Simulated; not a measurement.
# Simulated STM of Ag(511), part 2 of 3

Wanted: filled- and empty-state images of Ag(511).

Plane-wave DFT, PBEsol, built-in PAW (the session's first sound run).

So far, work function, upper face (eV): step 2 (relaxing the slab) 4.32.

## 3. Images and spectra

This step: plane-wave DFT, PBEsol, built-in PAW; Tersoff-Hamann images.

In the Tersoff-Hamann model the current follows the density of the states between the Fermi level and the bias, at the tip's place. That density is a faint tail, so the mesh is dense, empty bands are added and converged tightly, and narrow windows give the spectrum.

input.yaml reads:

```yaml
crystal:
  lattice:
    - [2.89206674, 0.0, 0.0]
    - [-1.44603337, 7.51380979, 0.0]
    - [0.0, 0.0, 24.87120867]
  atoms:
    - { symbol: Ag, position: [0.555555555, 0.11111111, 0.3417606323] }
    - { symbol: Ag, position: [0.74074074, 0.48148148, 0.3734085058] }
    - { symbol: Ag, position: [0.925925925, 0.85185185, 0.4050563794] }
    - { symbol: Ag, position: [0.1110487048, 0.2216765545, 0.4331240421] }
    - { symbol: Ag, position: [0.2969414897, 0.593866248, 0.4646635149] }
    - { symbol: Ag, position: [0.4840195383, 0.9677924433, 0.4979506971] }
    - { symbol: Ag, position: [0.6664863713, 0.3322731371, 0.5270484496] }
    - { symbol: Ag, position: [0.8528270766, 0.7055360916, 0.5568200599] }
    - { symbol: Ag, position: [0.0424052937, 0.0840602218, 0.5927563689] }
    - { symbol: Ag, position: [0.2250476882, 0.4497484431, 0.6180982829] }
    - { symbol: Ag, position: [0.4081401304, 0.8155118213, 0.6462076738] }
kpoints:
  mp_grid: { grid: [22, 8, 1] }
hamiltonian:
  xc: pbesol
scf:
  occupations: { method: fermi_dirac, width: 0.05 }
  convergence: { dr2_threshold: 1.0e-09 }
  n_extra_bands: 23
efield:
  axis: 3
  dipole_correction: true
  ramp_position: 0.97
  ramp_width: 0.06
output:
  band_densities:
    - { e_range: [-0.05, 0] }
    - { e_range: [-0.4, 0] }
    - { e_range: [-1.2, 0] }
    - { e_range: [0, 0.05] }
    - { e_range: [0, 0.4] }
    - { e_range: [0, 1.2] }
    - { e_range: [-2.0, -1.8] }
    - { e_range: [-1.8, -1.6] }
    - { e_range: [-1.6, -1.4] }
    - { e_range: [-1.4, -1.2] }
    - { e_range: [-1.2, -1.0] }
    - { e_range: [-1.0, -0.8] }
    - { e_range: [-0.8, -0.6] }
    - { e_range: [-0.6, -0.4] }
    - { e_range: [-0.4, -0.2] }
    - { e_range: [-0.2, 0.0] }
    - { e_range: [0.0, 0.2] }
    - { e_range: [0.2, 0.4] }
    - { e_range: [0.4, 0.6] }
    - { e_range: [0.6, 0.8] }
    - { e_range: [0.8, 1.0] }
    - { e_range: [1.0, 1.2] }
    - { e_range: [1.2, 1.4] }
    - { e_range: [1.4, 1.6] }
    - { e_range: [1.6, 1.8] }
    - { e_range: [1.8, 2.0] }
  band_residual_tolerance: 0.0001
  dos: { projected: true, e_range: [-5, 4] }
  write_potential: true
  write_density: true
  volumetric_format: npy
```

Launch:

```console
$ dft run input.yaml --threads 4 --pin off --max-ram 6144MiB --backend cpu --events-out ev --progress --plain --runs-dir out
```

Numbers of over 12 decimals in the logs are rounded to 6 here.

Output:

```text
[...]
Crystal: 11 atoms, lattice volume = 540.462 Å³
Basis set: ecut = 420 eV, 10591 PW (Γ)
Bands: 128, of which v1, the nominal top of the filled ones, is band 105 counted from 1 (104 counted from 0)
Symmetry: 1 space group operations
[...]
k-points: 90 of 176 (time reversal used)
[...]
SCF iter   1: F=—  HF=-82741.523007 eV  |F-HF|=—  |Δ(HF+E_count)|=         —  Δρ=5.25e-3  dr2=1.42e-1  ethr=1.77e-3  p=-0.009 e·Å  D=-3.01e-3 V/Å  ΔV_dip=0.07 eV  dr2_dipole=7.74e-4  V_vac-E_F(+/−)=4.34/4.26 eV  ⟨swp⟩=7.2  Hψ=47834  notcnv=0  defer=770
[...]
SCF iter  10: F=-82741.493723 eV  HF=-82741.493723 eV  |F-HF|=1.02e-10  |Δ(HF+E_count)|=  8.88e-10  Δρ=2.11e-7  dr2=2.42e-10  ethr=1.00e-12  p=-0.007 e·Å  D=-2.41e-3 V/Å  ΔV_dip=0.06 eV  dr2_dipole=3.42e-12  V_vac-E_F(+/−)=4.34/4.28 eV  ⟨swp⟩=19.9  Hψ=54281  notcnv=0
SCF 1 converged in 10 iterations: F = -82741.493723 eV  dr2 = 2.42e-10
[...]
WARN: The output density's exchange-correlation potential varies sharply where the density is thin. Do not read a vacuum level from v_tot or v_xc, or from such a field of the output density. On a cell that repeats whose density bears no net charge and no dipole along the vacuum's axis use v_es (v_loc + v_h of the components); under efield.dipole_correction with no amplitude use v_es + v_field, which holds any externa [...]
SCF converged after 10 iterations
Free energy (F): -82741.493723 eV
[...]
Internal energy: -82741.465857 eV  (E = F + TS)
E sigma→0 (E₀):  -82741.479790 eV
Entropy (-TS):   -0.027866 eV (-2.533 meV/atom)
Fermi energy:    3.176049 eV
Dipole field:    D = -0.002410 V/Å  (p = -0.007199 e·Å, saw-weighted, corrected)
Work function:   Φ+ = 4.3365 eV   Φ− = 4.2766 eV
[...]
--- Band table (eV; the first three rows and the last of 90) ---
  k-point 0: bands = [... 101 lower, 0.4274, 0.4950, 0.7132, 1.5172, 1.7525, 2.3377, 3.3505, 3.5971, ... 19 higher]
  k-point 1: bands = [... 101 lower, 0.4005, 0.4739, 0.9813, 1.2635, 2.1471, 2.4675, 3.0285, 4.0439, ... 19 higher]
  k-point 2: bands = [... 101 lower, 0.3311, 0.4072, 0.7974, 1.8568, 1.9778, 2.9192, 3.2525, 4.0768, ... 19 higher]
  k-point 89: bands = [... 101 lower, 3.3212, 3.8698, 4.0505, 4.0847, 4.6118, 5.2027, 5.3677, 6.0611, ... 19 higher]
--- Band densities, each state counted as filled ---
  window                                       electrons  max residual (eV)  cut levels
  e_range: [-0.05, 0]                           0.204545             4.0e-6           0
  e_range: [-0.4, 0]                            1.125000             4.0e-6           0
  e_range: [-1.2, 0]                            3.318182             4.0e-6           0
  e_range: [0, 0.05]                            0.204545             4.8e-6           0
  e_range: [0, 0.4]                             1.375000             2.3e-5           0
  e_range: [0, 1.2]                             4.045455             3.6e-5           0
  e_range: [-2, -1.8]                           0.522727             1.1e-6           0
  e_range: [-1.8, -1.6]                         0.534091             1.1e-6           0
  e_range: [-1.6, -1.4]                         0.465909             1.1e-6           0
  e_range: [-1.4, -1.2]                         0.613636             1.0e-6           0
  e_range: [-1.2, -1]                           0.454545             1.1e-6           0
  e_range: [-1, -0.8]                           0.556818             1.1e-6           0
  e_range: [-0.8, -0.6]                         0.522727             1.0e-6           0
  e_range: [-0.6, -0.4]                         0.659091             1.1e-6           0
  e_range: [-0.4, -0.2]                         0.500000             9.9e-7           0
  e_range: [-0.2, 0]                            0.625000             4.0e-6           0
  e_range: [0, 0.2]                             0.647727             2.2e-5           0
  e_range: [0.2, 0.4]                           0.727273             2.3e-5           0
  e_range: [0.4, 0.6]                           0.625000             3.6e-5           0
  e_range: [0.6, 0.8]                           0.681818             2.4e-5           0
  e_range: [0.8, 1]                             0.818182             3.4e-5           0
  e_range: [1, 1.2]                             0.545455             2.0e-5           0
  e_range: [1.2, 1.4]                           0.795455             1.7e-5           0
  e_range: [1.4, 1.6]                           0.659091             2.9e-5           0
  e_range: [1.6, 1.8]                           0.647727             2.2e-5           0
  e_range: [1.8, 2]                             0.806818             1.8e-5           0
```

It took 2.5 min on 4 threads of INTEL XEON PLATINUM 8581C at 2.10GHz (Emerald Rapids), shared host; peak memory 6 GiB; 9.9 min of CPU time.

The column dr2 measures how far the density is from self-consistency, as an energy; F and HF (Harris–Foulkes) agree once it is small.

This step gave:

```yaml
energy_at_zero_smearing: -82741.4798 eV
work_function_upper_face: 4.337 eV
work_function_lower_face: 4.277 eV
dipole_along_the_normal: -0.007199 e·Å
decay_constant_at_minus_0p05_v: 1.082 Å⁻¹
decay_constant_at_minus_0p4_v: 1.105 Å⁻¹
decay_constant_at_minus_1p2_v: 1.145 Å⁻¹
decay_constant_at_plus_0p05_v: 1.097 Å⁻¹
decay_constant_at_plus_0p4_v: 1.079 Å⁻¹
decay_constant_at_plus_1p2_v: 1.064 Å⁻¹
step_between_the_vacuum_levels: 0.05995 eV
```

Tip height over the top atom over a1 and a2. Constant current at the density 1.001e-04 e/Å^3, sample bias +0.4 V.

Ten even steps from '_' (2.59 Å) to '@' (3.30 Å):
```
%%%%%%%%%%%%%%%%%%%%%%%%%%%%%%%%%%%%%%%%
%%%%@@@@@@@@@@@@@@@@@@@@@@@@@@@@@@%%%%%%
@@@@@@@@@@@@@@@@@@@@@@@@@@@@@@@@@@@@@@@@
@@@@@@@@@@@@@@@@@@@@@@@@@@@@@@@@@@@@@@@@
@@@@@@@@@@@@@@@@@@@@@@@@@@@@@@@@@@@@@@@@
@@@@@@@@@@@@@@@@@@@@@@@@@@@@@@@@@@@@@@@@
%%%%%%%%%%%%%%@@@@%%%%%%%%%%%%%%%%%%%%%%
######%%%%%%%%%%%%%%%%%%################
******################******************
++++++++++++**++++++++++++++++++++++++++
========================================
----------------------------------------
::::::::::::::::::::::::::::::::::::::::
........::::::..........................
........................................
____..........__________________________
________________________________________
________________________________________
________________________________________
________________________________________
________________________________________
........................................
::::::::::::::::::::::::::::::::::::::::
----------------------------------------
==========++++++++++++++++++++++++++====
****************************************
########################################
```
Columns: a1 from 0 to 0.95; rows upwards: a2 from 0 to 0.963.

Tip height over the top atom over a1 and a2. Constant current at the density 1.338e-06 e/Å^3, sample bias +0.4 V.

Ten even steps from '0' (4.72 Å) to '9' (5.19 Å):
```
88999999999999999998
99999999999999999999
99999999999999999999
99999999999999999999
99999999999999999999
99999999999999999999
88888888888888888888
88888888888888888888
77777777777777777777
66666666666666666666
55555555555555444444
33333333333333333333
22222222222222222222
11111111111111111111
00000000000000000000
00000000000000000000
00000000000000000000
00000000000000000000
00000000000000000000
11111111111111111111
11111111111111111111
22222222222222222222
44444444444444444444
55555555555555555555
66666666666666666666
77777777777777777777
88888888888888888888
```
Columns: a1 from 0 to 0.95; rows upwards: a2 from 0 to 0.963.

Tip height over the top atom over a1 and a2. Constant current at the density 3.074e-04 e/Å^3, sample bias +1.2 V.

Ten even steps from '_' (2.48 Å) to '@' (3.31 Å):
```
%%%%%%%%%%%%%%%%%%%%%%%%%%%%%%%%%%%%%%%%
%%%%%%%%%%@@@@@@@@@@@@@@@@@@@@%%%%%%%%%%
@@@@@@@@@@@@@@@@@@@@@@@@@@@@@@@@@@@@@@@@
@@@@@@@@@@@@@@@@@@@@@@@@@@@@@@@@@@@@@@@@
@@@@@@@@@@@@@@@@@@@@@@@@@@@@@@@@@@@@@@@@
@@@@@@@@@@@@@@@@@@@@@@@@@@@@@@@@@@@@@@@@
@@@@@@@@@@@@@@@@@@@@@@@@@@@@@@@@@@@@@@@@
%%%%%%%%%%%%%%%%%%%%%%%%%%%%%%%%%%%%%%%%
####%%%%%%%%%%%%%%%%%%%%%%##############
########################################
****************************************
++++++++++++++++++++++++++++++++++++++++
========================================
----============------------------------
----------------------------------------
::::::::::::::::::::::::::::::::::::::::
........................................
....................________________....
________________________________________
________________________________________
________________________________________
________________________________________
........................................
----------------------------------------
========================================
++++++++****************************++++
########################################
```
Columns: a1 from 0 to 0.95; rows upwards: a2 from 0 to 0.963.

Tip height over the top atom over a1 and a2. Constant current at the density 1.727e-05 e/Å^3, sample bias -0.05 V.

Ten even steps from '0' (2.56 Å) to '9' (3.32 Å):
```
88888888899888888888
99999999999999999999
99999999999999999999
99999999999999999999
99999999999999999999
88999999999999988888
88888888888888888888
77777777777777777677
55666666666655555555
44444444444444444444
33333333333332222222
11222222221111111111
11111111111000000000
00000000000000000000
00000000000000000000
00000000000000000000
00000000000000000000
00000000000000000000
00000000000000000000
00000000000000000000
11111111111111111111
22222222222222222222
33333333333333333333
44444444444444444444
55555555555555555555
66667777777777777666
77778888888888888777
```
Columns: a1 from 0 to 0.95; rows upwards: a2 from 0 to 0.963.

Density over a1 and a2. Constant height 5 Å over the top atom, sample bias -1.2 V.

Ten even steps from '_' (0.73 × 1e-6 e/Å³) to '@' (2.46 × 1e-6 e/Å³):
```
########################################
%%%%%%%%%%%%%%%%%%%%%%%%%%%%%%%%%%%%%%%%
@@@@@@@@@@@@@@@@@@@@@@@@@@@@@@@@@@@@@@@@
@@@@@@@@@@@@@@@@@@@@@@@@@@@@@@@@@@@@@@@@
@@@@@@@@@@@@@@@@@@@@@@@@@@@@@@@@@@@@@@@@
@@@@@@@@@@@@@@@@@@@@@@@@@@@@@@@@@@@@@@@@
@@@@@@@@@@@@@@@@@@@@@@@@@@@@@@@@@@@@@@@@
%%%%%%%%%%%%%%%%%%%%%%%%%%%%%%%%%%%%%%%%
##################################**####
++++++++++++++++++++++++++++++++++++++++
========================================
----------------------------------------
::::::::::::::::::::::::::::::::::::::::
........................................
........................................
________________________________________
________________________________________
________________________________________
________________________________________
________________________________________
________________________________________
____________........................____
........................................
::::::::::::::::::::::::::::::::::::::::
----------------------------------------
========================================
****************************************
```
Columns: a1 from 0 to 0.95; rows upwards: a2 from 0 to 0.963.

Local density of states 4 A over the top atom against energy, zero at the Fermi level; values in e/(Å³ eV):

```tsv
energy (eV)	mean over the cell	over Ag (atom 11)
-1.90	3.7e-6	7.0e-6
-1.70	3.9e-6	7.7e-6
-1.50	2.9e-6	5.3e-6
-1.30	5.2e-6	1.1e-5
-1.10	4.8e-6	9.4e-6
-0.90	8.7e-6	1.8e-5
-0.70	7.8e-6	1.4e-5
-0.50	1.1e-5	2.2e-5
-0.30	1.7e-5	3.1e-5
-0.10	2.5e-5	4.4e-5
-0.03	4.1e-5	7.1e-5
0.03	3.9e-5	6.9e-5
0.10	2.4e-5	4.1e-5
0.30	3.6e-5	6.0e-5
0.50	2.3e-5	4.2e-5
0.70	3.4e-5	5.8e-5
0.90	3.9e-5	7.0e-5
1.10	3.3e-5	5.8e-5
1.30	1.0e-4	1.8e-4
1.50	1.5e-4	2.6e-4
1.70	8.5e-5	1.4e-4
1.90	1.6e-4	2.8e-4
```

States from 0 to 1.2 eV. Table of planar mean of the window's density by height over the top atom:

```tsv
height over the top atom (Å)	planar mean of the window's density (e/Å³)
1.50	0.00558
1.75	0.00361
2.00	0.00227
2.25	0.00140
2.50	8.5e-4
2.75	5.1e-4
3.00	3.1e-4
3.25	1.8e-4
3.50	1.1e-4
3.75	6.4e-5
4.00	3.8e-5
4.25	2.2e-5
4.50	1.3e-5
4.75	7.5e-6
5.00	4.4e-6
5.25	2.5e-6
5.50	1.5e-6
5.75	8.6e-7
6.00	5.0e-7
6.25	2.9e-7
6.50	1.7e-7
6.75	9.8e-8
7.00	5.7e-8
```

Projected DOS per atom over height of the atomic layer and energy from the Fermi level. Layers: Ag Ag Ag Ag Ag Ag Ag Ag Ag Ag Ag from below.

Ten even steps from '_' (0.09 states/eV) to '@' (4.64 states/eV), each cell a mean:
```
______________________
______________________
______________________
______________________
______________________
______________________
______________________
______________________
______________________
______________________
______________________
______________________
______________________
______________________
______________________
______________________
----==--==------==--==
@@@@####**##****##%%%%
@@%%**++++++++++##%%%%
@@##**==++++++==####%%
######++++**++++**##**
++++**++**##**++**++**
```
Columns: height of the atomic layer (Å) from 8.5 to 16.1 (not evenly spaced); rows upwards: energy from the Fermi level (eV) from -4.97 to 3.92.

Band density in the cb plane at fractional x = 0.042, with atoms of Ag within 0.2 Å of it.

Values in units of 1e-3 Å⁻³, 11 rows by 16 columns, each cell a mean:
```
0.0 0.1 0.6 1.0 1.1 1.5 1.0 0.8 1.1 0.9 0.8 1.2 0.7 0.2 0.0 0.0
0.0 0.1 0.3 0.7 1.0 2.2 0.9 0.9 1.1 1.1 0.6 1.1 0.9 0.2 0.0 0.0
0.0 0.0 0.2 0.6 1.0 0.9 0.8 0.7 1.2 1.2 0.6 0.9 0.7 0.2 0.0 0.0
0.0 0.0 0.2 0.7 1.0 0.7 0.4 0.5 0.6 0.8 0.7 0.8 0.4 0.1 0.0 0.0
0.0 0.0 0.2 0.9 0.9 0.6 0.6 0.7 0.6 0.7 0.8 0.7 0.3 0.1 0.0 0.0
0.0 0.0 0.2 0.8 0.5 0.6 1.1 1.0 0.8 0.5 0.8 0.8 0.3 0.0 0.0 0.0
0.0 0.0 0.2 0.6 0.6 0.8 0.9 0.8 0.8 0.5 1.1 1.1 0.3 0.0 0.0 0.0
0.0 0.1 0.3 0.6 0.7 1.0 1.0 0.5 0.5 0.7 1.1 0.9 0.3 0.0 0.0 0.0
0.0 0.2 0.6 0.8 0.7 3.2 2.3 0.6 0.8 1.0 1.4 0.8 0.2 0.0 0.0 0.0
0.0 0.2 0.9 1.0 0.7 1.7 1.3 0.7 0.9 2.2 1.7 0.9 0.3 0.1 0.0 0.0
0.0 0.2 0.9 1.1 0.7 1.0 1.1 0.8 0.9 1.9 1.5 1.0 0.5 0.1 0.0 0.0
```
Columns run along c (16.0 Å, from fractional 0.20 to 0.85 of the cell), rows up along b (7.7 Å). Atoms in or near the plane, at fractional coordinates: Ag at (0.43, 0.22), Ag at (0.59, 0.08).

Band density in the cb plane at fractional x = 0.042, with atoms of Ag within 0.2 Å of it.

Values in units of 1e-2 Å⁻³, 11 rows by 16 columns, each cell a mean:
```
0.0 0.1 0.3 0.5 0.5 0.6 0.4 0.4 0.5 0.4 0.5 0.6 0.3 0.1 0.0 0.0
0.0 0.0 0.1 0.3 0.7 1.3 0.5 0.4 0.5 0.4 0.4 0.6 0.4 0.1 0.0 0.0
0.0 0.0 0.1 0.3 0.5 0.6 0.5 0.4 0.6 0.6 0.4 0.6 0.4 0.1 0.0 0.0
0.0 0.0 0.1 0.3 0.5 0.5 0.5 0.4 0.5 0.5 0.4 0.4 0.2 0.1 0.0 0.0
0.0 0.0 0.1 0.5 0.5 0.4 0.6 0.5 0.4 0.3 0.4 0.4 0.2 0.0 0.0 0.0
0.0 0.0 0.1 0.5 0.5 0.3 0.5 0.5 0.4 0.3 0.6 0.5 0.2 0.0 0.0 0.0
0.0 0.0 0.1 0.4 0.4 0.4 0.4 0.5 0.4 0.3 0.7 0.6 0.2 0.0 0.0 0.0
0.0 0.0 0.2 0.4 0.4 0.7 0.6 0.4 0.5 0.4 0.6 0.5 0.1 0.0 0.0 0.0
0.0 0.1 0.3 0.5 0.4 1.7 1.4 0.4 0.5 0.6 0.6 0.4 0.1 0.0 0.0 0.0
0.0 0.1 0.5 0.6 0.4 0.6 0.6 0.4 0.5 1.3 0.9 0.4 0.1 0.0 0.0 0.0
0.0 0.1 0.4 0.6 0.4 0.4 0.5 0.4 0.4 1.0 0.9 0.5 0.2 0.0 0.0 0.0
```
Columns run along c (16.0 Å, from fractional 0.20 to 0.85 of the cell), rows up along b (7.7 Å). Atoms in or near the plane, at fractional coordinates: Ag at (0.43, 0.22), Ag at (0.59, 0.08).

[end of part 2 of 3]

[Logs are printed without paths, hosts, clocks, repeated set-up lines and the standing remarks that a program may print on its own settings, such as how far it seeks lower states.]

[Hosts, paths, dates, database ids (printed as entryN), source tags and the programs' standing remarks are cut or masked in the printed files.]
